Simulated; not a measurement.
# A ladder of settings on HfO2(111) slab (54 atoms), part 2 of 3

One fixed geometry of HfO2(111) slab (54 atoms) is solved on a ladder of settings. A setting counts as converged where the r.m.s. difference of forces stays under 1 % of the r.m.s. force.

Kohn-Sham DFT, PBE, PAW (set soft_2), plane waves.

The cell: 18 Hf and 36 O. Beside vacuum, support functions can miss their usual error bounds without a warning. Spin–orbit coupling is left out.

So far. Step 3 (Support functions low): Forces differ from the reference by 1.2 meV/Å r.m.s., 0.29 % of their size, well within a tolerance of 1 %; the energy by -6.7 meV/atom. It took 4.6 min and 15 cycles; the reference's time can't be set against it, since the two runs asked for unlike analyses. Step 4 (Functional RPBE): Forces differ from the reference by 71 meV/Å r.m.s., 17 % of their size; the gap by +0.081 eV.

### 5. Isolated slab (cell lengthened by the program)

Periodic images along the normal couple through the vacuum; this run cuts them off.

This step: Kohn-Sham DFT, PBE, PAW (set soft_2), plane waves.

Input file input.yaml:

```yaml
crystal:
  lattice:
    - [10.77631, 0.0, 0.0]
    - [-3.5921, 6.2217, 0.0]
    - [0.0, 0.0, 17.33235]
  atoms:
    [... the 54 atom lines of step 2 ...]
  periodic: [true, true, false]
kpoints:
  mp_grid: { grid: [1, 2, 1] }
hamiltonian:
  xc: pbe
scf:
  occupations: { method: fixed }
output:
  forces: true
  populations: true
  dos:
    method: { smearing: { sigma: 0.15 } }
    de: 0.1
    projected: { site_lists: { Hf: [Hf], O: [O] } }
  eigenvalues: true
  write_density: true
  write_potential: true
  volumetric_format: npy
```

Run with:

```sh
> dft run input.yaml --threads 4 --pin off --max-ram 8192MiB --backend cpu --events-out ev --progress --plain --runs-dir out
```

Numbers of over 12 decimals in the logs are rounded to 6 here.

Output:

```text
Warning: crystal.periodic: the lattice vector that does not repeat stood 0.000° off the slab's normal, 17.332 Å along it as the deck builds it. The run solves the slab on a vector along the normal, 38.520 Å long, with every atom where it was (on the deck's vector they left 9.97 Å outside them, and the widest stretch free of ions among them is 1.42 Å). [...]
crystal.periodic: the lattice vector that does not repeat stood 0.000° off the slab's normal, 17.332 Å along it as the deck builds it. The run solves the slab on a vector along the normal, 38.520 Å long, with every atom where it was (on the deck's vector they left 9.97 Å outside them, [...]
[...]
Crystal: 54 atoms, lattice volume = 2582.674 Å³
Basis set: ecut = 420 eV, 50355 PW (Γ), exchange–correlation on 150×100×540 points (8 copies of the dense FFT grid, shifted against one another)
Bands: 411, of which v1, the nominal top of the filled ones, is band 342 counted from 1 (341 counted from 0)
Symmetry: 1 space group operations
[...]
k-points: 2
[...]
SCF iter   1: F=—  HF=-303497.562158 eV  |F-HF|=—  |Δ(HF+E_count)|=         —  Δρ=2.09e-3  dr2=1.10e-1  ethr=1.77e-3  ⟨swp⟩=6.5  Hψ=3651  notcnv=0  defer=130
[...]
SCF iter   8: F=—  HF=-303497.577150 eV  |F-HF|=—  |Δ(HF+E_count)|=   3.48e-6  Δρ=3.53e-6  dr2=3.11e-7  ethr=3.16e-10  ⟨swp⟩=2.5  Hψ=1485  notcnv=0  defer=134
SCF iter   9: F=-303497.577151 eV  HF=-303497.577151 eV  |F-HF|=1.12e-7  |Δ(HF+E_count)|=   7.66e-7  Δρ=2.04e-6  dr2=9.07e-8  ethr=1.46e-11  ⟨swp⟩=34.0  Hψ=12379  notcnv=0
SCF 1 converged in 9 iterations: F = -303497.577151 eV  dr2 = 9.07e-8
[...]
SCF converged after 9 iterations
Free energy (F): -303497.577151 eV
[...]
Internal energy: -303497.577151 eV  (E = F + TS)
E sigma→0 (E₀):  -303497.577151 eV
Fermi energy:    -6.398267 eV
[...]
Σ components = -303497.577151   (vs F -303497.577151, Δ=0.00e0)
--- Forces (eV/Å), atoms counted from 1 ---
  atom   1  Hf     0.22822883     0.58657033     0.54946778
  atom   2  O     -0.13925360     0.44869094    -0.63170228
  atom   3  O     -0.58796081     0.61628359     0.06743660
  atom   4  Hf     0.27451901    -0.30354108    -0.48540482
[...]
atom  54  O      0.19460104     0.12689536     0.73000800
  max |Σ_I F_I| component: 8.38e-5 eV/Å
--- Band table (eV) ---
[...]
° read free of the cell's end (the report's vacuum.weakly_bound_levels)
  °? not known for the slab's own: over its row's bound_up_to_ev there, or no deeper under its free states than its continued_xc_part_ev in size
--- Löwdin populations: 54 sites ---
  site symbol       q [e]
     0     Hf     24.4783
     1      O      6.7467
     2      O      6.6965
[...]
53      O      6.7325
  spilling = 0.002773 (of n_electrons = 684.000000)
```

It took 2 min on 4 threads of Arm Neoverse V2, shared host; peak memory 5.2 GiB.

The program notes that it set the height of the cell itself and it cut back its work space to fit the memory limit.

Forces differ from the reference by 1.6 meV/Å r.m.s., 0.39 % of their size; the energy by -0.082 meV/atom. It took 2.1 times the reference's time (shared host, so rough).

Numbers from this run:

| Property | Result |
| --- | --- |
| free energy | -303497.5772 eV |
| free energy per atom | -5620.3255 eV/atom |
| SCF cycles | 9 |
| r.m.s. force component | 0.4243 eV/Å |
| longest force | 1.21 eV/Å |
| Fermi energy | -6.398 eV |
| gap (highest filled to lowest empty level) | 4.118 eV |
| potential 4.5 Å over the upper face | 6.378 eV |
| potential 4.5 Å under the lower face | 6.418 eV |
| spilling of the projection | 0.002773 |

Length of the force by element and coordination:

| element | coordination | atoms | mean length of the force (eV/Å) | spread | least | most |
| --- | --- | --- | --- | --- | --- | --- |
| Hf | all | 18 | 0.754 | 0.282 | 0.198 | 1.21 |
| Hf | 7 | 12 | 0.908 | 0.179 | 0.563 | 1.21 |
| Hf | 8 | 6 | 0.448 | 0.182 | 0.198 | 0.721 |
| O | all | 36 | 0.641 | 0.274 | 0.136 | 1.17 |
| O | 3 | 12 | 0.766 | 0.148 | 0.577 | 1.08 |
| O | 4 | 24 | 0.578 | 0.299 | 0.136 | 1.17 |

Löwdin charges by element and coordination (they lack the spilled electrons, 0.035 e an atom on average):

| element | coordination | atoms | mean charge (e) | spread | least | most |
| --- | --- | --- | --- | --- | --- | --- |
| Hf | all | 18 | 1.51 | 0.0311 | 1.46 | 1.54 |
| Hf | 7 | 12 | 1.53 | 0.0065 | 1.52 | 1.54 |
| Hf | 8 | 6 | 1.47 | 0.006 | 1.46 | 1.48 |
| O | all | 36 | -0.702 | 0.029 | -0.752 | -0.669 |
| O | 3 | 12 | -0.741 | 0.0062 | -0.752 | -0.733 |
| O | 4 | 24 | -0.682 | 0.0089 | -0.699 | -0.669 |

Density of states as counts of states in windows of 1 eV (from the Fermi level), total and the larger projections:

| from (eV) | to (eV) | total | O p | Hf d |
| --- | --- | --- | --- | --- |
| -10 | -7 | 0.0 | 0.0 | 0.0 |
| -7 | -6 | 0.1 | 0.1 | 0.0 |
| -6 | -5 | 9.6 | 6.5 | 2.3 |
| -5 | -4 | 38.5 | 27.8 | 9.0 |
| -4 | -3 | 38.8 | 30.0 | 6.4 |
| -3 | -2 | 31.8 | 25.7 | 4.2 |
| -2 | -1 | 43.2 | 37.2 | 4.4 |
| -1 | 0 | 52.3 | 47.7 | 3.0 |
| 0 | 1 | 1.7 | 1.6 | 0.1 |
| 1 | 3 | 0.0 | 0.0 | 0.0 |
| 3 | 4 | 0.1 | 0.0 | 0.1 |
| 4 | 5 | 47.6 | 4.7 | 39.0 |

With fixed occupations the program's Fermi level is the highest filled level; weight inside the gap is the broadening of levels at its edges.

Between -26 and -10 eV lie 324 more states.

The stored curve holds about 540 of the 684 electrons; the rest, give or take the few that broadening carries across the Fermi level, lie in deeper levels below its range.

The levels nearest the highest filled one (over half full), pooled over k-points and spins:

| level less the highest filled one (eV) | occupation |
| --- | --- |
| -0.211 | 2 |
| -0.185 | 2 |
| -0.179 | 2 |
| -0.0922 | 2 |
| -0.0654 | 2 |
| 0 | 2 |
| 4.12 | 0 |
| 4.14 | 0 |
| 4.18 | 0 |
| 4.28 | 0 |
| 4.31 | 0 |
| 4.33 | 0 |

Planar average of the electrostatic potential energy along the normal, with the Fermi level as zero, after a running mean with a triangular window 4 Å wide at its base:

| height (Å) | potential energy (eV) |
| --- | --- |
| 0.0 | 6.42 |
| 1.1 | 6.42 |
| 2.1 | 6.37 |
| 3.3 | 5.05 |
| 4.4 | -0.37 |
| 5.4 | -5.44 |
| 6.6 | -5.76 |
| 7.7 | -5.73 |
| 8.7 | -6.65 |
| 9.8 | -5.47 |
| 11.0 | -6.15 |
| 12.1 | -4.79 |
| 13.1 | 0.97 |
| 14.3 | 5.56 |
| 15.4 | 6.35 |
| 16.4 | 6.38 |
| 17.5 | 6.38 |
| 18.7 | 6.38 |
| 19.7 | 6.38 |
| 20.8 | 6.38 |
| 22.0 | 6.38 |
| 23.0 | 6.38 |
| 24.1 | 6.38 |
| 25.3 | 6.38 |
| 26.3 | 6.38 |
| 27.4 | 6.39 |
| 28.5 | 6.41 |
| 29.7 | 6.42 |
| 30.7 | 6.42 |
| 31.8 | 6.42 |
| 33.0 | 6.42 |
| 34.0 | 6.42 |
| 35.1 | 6.42 |
| 36.2 | 6.42 |
| 37.2 | 6.42 |
| 38.4 | 6.42 |

### 6. Functional PBEsol

PBEsol restores the gradient expansion of exchange for slowly varying densities and usually gives shorter bonds in solids than PBE.

This step: Kohn-Sham DFT, PBEsol, PAW (set soft_2), plane waves.

Input file input.yaml:

```yaml
crystal:
  lattice:
    - [10.77631, 0.0, 0.0]
    - [-3.5921, 6.2217, 0.0]
    - [0.0, 0.0, 17.33235]
  atoms:
    [... the 54 atom lines of step 2 ...]
kpoints:
  mp_grid: { grid: [1, 2, 1] }
hamiltonian:
  xc: pbesol
scf:
  occupations: { method: fixed }
output:
  forces: true
  populations: true
  dos:
    method: { smearing: { sigma: 0.08 } }
    de: 0.1
    projected: { site_lists: { Hf: [Hf], O: [O] } }
  eigenvalues: true
```

Output:

```text
[...]
Crystal: 54 atoms, lattice volume = 1162.082 Å³
Basis set: ecut = 420 eV, 22611 PW (Γ), exchange–correlation on 150×100×240 points (8 copies of the dense FFT grid, shifted against one another)
Bands: 411, of which v1, the nominal top of the filled ones, is band 342 counted from 1 (341 counted from 0)
Symmetry: 1 space group operations
[...]
k-points: 2
[...]
SCF iter   1: F=—  HF=-301041.360939 eV  |F-HF|=—  |Δ(HF+E_count)|=         —  Δρ=1.14e-2  dr2=1.23e0  ethr=1.77e-3  ⟨swp⟩=5.0  Hψ=2816  notcnv=0  defer=120
[...]
SCF iter   9: F=—  HF=-301041.102698 eV  |F-HF|=—  |Δ(HF+E_count)|=   1.41e-7  Δρ=3.91e-6  dr2=1.60e-7  ethr=1.46e-11  ⟨swp⟩=16.0  Hψ=4904  notcnv=0
SCF iter  10: F=-301041.102698 eV  HF=-301041.102698 eV  |F-HF|=3.55e-8  |Δ(HF+E_count)|=   1.09e-8  Δρ=2.24e-6  dr2=5.24e-8  ethr=1.46e-11  ⟨swp⟩=6.0  Hψ=3125  notcnv=0
SCF 1 converged in 10 iterations: F = -301041.102698 eV  dr2 = 5.24e-8
[...]
SCF converged after 10 iterations
Free energy (F): -301041.102698 eV
[...]
Internal energy: -301041.102698 eV  (E = F + TS)
E sigma→0 (E₀):  -301041.102698 eV
Fermi energy:    4.745521 eV
[...]
Σ components = -301041.102698   (vs F -301041.102698, Δ=0.00e0)
--- Forces (eV/Å), atoms counted from 1 ---
  atom   1  Hf     0.21163520     0.55175232     0.84081692
  atom   2  O     -0.13979713     0.44081260    -0.33935098
  atom   3  O     -0.56887667     0.60405567     0.07288922
  atom   4  Hf     0.27185007    -0.26420968    -0.47004803
[...]
atom  54  O      0.19515940     0.12044852     0.43119214
  max |Σ_I F_I| component: 9.58e-6 eV/Å
--- Band table (eV) ---
[...]
--- Löwdin populations: 54 sites ---
  site symbol       q [e]
     0     Hf     24.5141
     1      O      6.7280
     2      O      6.6758
[...]
53      O      6.7136
  spilling = 0.002880 (of n_electrons = 684.000000)
```

It took 46 s on 4 threads; peak memory 4 GiB; 3 min of CPU time.

Forces differ from the reference by 111 meV/Å r.m.s., 26 % of their size; the gap by -0.097 eV.

### 7. All settings compared

Differences are against the plane-wave reference (Kohn-Sham DFT, PBE, PAW (set soft_2), plane waves), whose r.m.s. force component is 0.424 eV/Å. Energies are set beside the reference only for runs with its functional, potentials and electron count. Times are for 4 threads of Arm Neoverse V2, shared host. The reference's time includes the DOS and grids, which some other runs skip.

| run | Δ force, r.m.s. (meV/Å) | share of r.m.s. force (%) | Δ energy (meV/atom) | Δ gap (eV) | cycles | time | host memory (GiB) |
| --- | --- | --- | --- | --- | --- | --- | --- |
| reference | - | - | - | - | 10 | 58 s | 4.1 |
| support functions low | 1.25 | 0.294 | -6.68 | 7.0e-4 | 15 | 4.6 min | 4.1 |
| functional RPBE | 71.0 | 16.7 | - | 0.0809 | 10 | 48 s | 4.1 |
| isolated slab (cell lengthened by the program) | 1.65 | 0.388 | -0.0818 | -7.0e-4 | 9 | 2 min | 5.2 |
| functional PBEsol | 111 | 26.2 | - | -0.097 | 10 | 46 s | 4.0 |

### 8. What the reference run shows

The comparisons rest on this run, so its electronic structure is set out here.

Neighbours are counted within 2.82 Å (O-Hf).

Length of the force by element and coordination:

| element | coordination | atoms | mean length of the force (eV/Å) | spread | least | most |
| --- | --- | --- | --- | --- | --- | --- |
| Hf | all | 18 | 0.754 | 0.283 | 0.194 | 1.21 |
| Hf | 7 | 12 | 0.908 | 0.180 | 0.560 | 1.21 |
| Hf | 8 | 6 | 0.445 | 0.181 | 0.194 | 0.716 |
| O | all | 36 | 0.641 | 0.274 | 0.138 | 1.16 |
| O | 3 | 12 | 0.766 | 0.148 | 0.575 | 1.08 |
| O | 4 | 24 | 0.578 | 0.299 | 0.138 | 1.16 |

Löwdin charges by element and coordination (they lack the spilled electrons, 0.035 e an atom on average):

| element | coordination | atoms | mean charge (e) | spread | least | most |
| --- | --- | --- | --- | --- | --- | --- |
| Hf | all | 18 | 1.51 | 0.0311 | 1.46 | 1.54 |
| Hf | 7 | 12 | 1.53 | 0.0065 | 1.52 | 1.54 |
| Hf | 8 | 6 | 1.47 | 0.006 | 1.46 | 1.48 |
| O | all | 36 | -0.702 | 0.029 | -0.752 | -0.669 |
| O | 3 | 12 | -0.741 | 0.0062 | -0.752 | -0.732 |
| O | 4 | 24 | -0.682 | 0.0089 | -0.699 | -0.669 |

States in the cell by windows of 1 eV, zero at the Fermi level; the larger projections on atomic orbitals stand beside the total:

| from (eV) | to (eV) | total | O p | Hf d |
| --- | --- | --- | --- | --- |
| -10 | -7 | 0.0 | 0.0 | 0.0 |
| -7 | -6 | 0.1 | 0.1 | 0.0 |
| -6 | -5 | 10.6 | 7.3 | 2.6 |
| -5 | -4 | 39.2 | 28.3 | 9.1 |
| -4 | -3 | 37.7 | 29.3 | 6.1 |
| -3 | -2 | 33.1 | 26.8 | 4.4 |
| -2 | -1 | 43.5 | 37.5 | 4.3 |
| -1 | 0 | 51.1 | 46.7 | 2.8 |
| 0 | 1 | 0.7 | 0.6 | 0.0 |
| 1 | 3 | 0.0 | 0.0 | 0.0 |
| 3 | 4 | 0.1 | 0.0 | 0.1 |
| 4 | 5 | 50.2 | 4.9 | 41.1 |

With fixed occupations the program's Fermi level is the highest filled level; weight inside the gap is the broadening of levels at its edges.

Between -26 and -10 eV lie 324 more states.

The stored curve holds about 540 of the 684 electrons; the rest, give or take the few that broadening carries across the Fermi level, lie in deeper levels below its range.

The levels nearest the highest filled one (over half full), pooled over k-points and spins:

| level less the highest filled one (eV) | occupation |
| --- | --- |
| -0.211 | 2 |
| -0.186 | 2 |
| -0.178 | 2 |
| -0.0926 | 2 |
| -0.0658 | 2 |
| 0 | 2 |
| 4.12 | 0 |
| 4.14 | 0 |
| 4.18 | 0 |
| 4.28 | 0 |
| 4.31 | 0 |
| 4.33 | 0 |

Planar average of the electrostatic potential energy along the normal, with the Fermi level as zero, after a running mean with a triangular window 4 Å wide at its base:

| height (Å) | potential energy (eV) |
| --- | --- |
| 0.0 | 6.40 |
| 0.4 | 6.40 |
| 1.0 | 6.40 |
| 1.4 | 6.40 |
| 2.0 | 6.37 |
| 2.5 | 6.27 |
| 2.9 | 5.86 |
| 3.5 | 4.41 |
| 3.9 | 2.59 |
| 4.5 | -0.73 |
| 4.9 | -3.33 |
| 5.3 | -5.15 |
| 5.9 | -6.09 |
| 6.4 | -6.00 |
| 6.9 | -5.29 |
| 7.4 | -5.28 |
| 7.8 | -5.91 |
| 8.4 | -6.53 |
| 8.8 | -6.59 |
| 9.4 | -6.20 |
| 9.8 | -5.53 |
| 10.3 | -5.32 |
| 10.8 | -5.98 |
| 11.3 | -6.23 |
| 11.8 | -5.59 |
| 12.3 | -4.08 |
| 12.7 | -1.63 |
| 13.3 | 1.86 |
| 13.7 | 3.88 |
| 14.3 | 5.60 |
| 14.7 | 6.16 |
| 15.2 | 6.33 |
| 15.7 | 6.38 |
| 16.2 | 6.39 |
| 16.8 | 6.40 |
| 17.2 | 6.40 |

Valence density in the ca plane at fractional y = 0.000, with atoms of Hf and O within 0.2 Å of it. It is the smooth field of the valence electrons, not physical close to the nuclei.

Ten steps, logarithmic in the rise over the least value, from '0' (0 e/Å³) to '9' (27 e/Å³), each cell a mean:
```
00000000000037986235652000001256520000000000
00000000000013553112321000000123210000000000
00000000000011111101111110011111000000000000
00000000000011111100012211112210000000000000
00000000000011111100012211112211000000000000
00000000000012221111111100001111100000000000
00000000000025774124431000000234310000000000
00000000000038996236652000001256630000000000
00000000000037986235652000001256520000000000
00000000000013553113321000000123210000000000
00000000000011111101111110011111000000000000
00000000000011111100122211112210000000000000
00000000000011111100112211111111000000000000
00000000000011221011111100001112100000000000
00000000000025764124431000000245420000000000
00000000000037996236652000001257630000000000
00000000000037986235652000000246520000000000
00000000000014553112321000000123210000000000
00000000000011111101111110011111000000000000
00000000000011111100012211112210000000000000
00000000000011111100012111112210000000000000
00000000000012221111111100001112100000000000
00000000000025774124431000000245410000000000
00000000000038996236652000001357520000000000
```
Columns run along c (17.3 Å), rows up along a (10.8 Å). Atoms in or near the plane, at fractional coordinates: Hf at (0.33, 0.33), O at (0.46, 0.33), O at (0.71, 0.00), Hf at (0.33, 0.67), O at (0.46, 0.66), O at (0.71, 0.34), Hf at (0.33, 0.00), O at (0.46, 0.00), O at (0.71, 0.66).

(Continued in part 3 of 3.)

[Logs are printed without paths, hosts, clocks, repeated set-up lines and the standing remarks that a program may print on its own settings, such as how far it seeks lower states.]

[Hosts, paths, dates, database ids (printed as entryN), source tags and the programs' standing remarks are cut or masked in the printed files.]
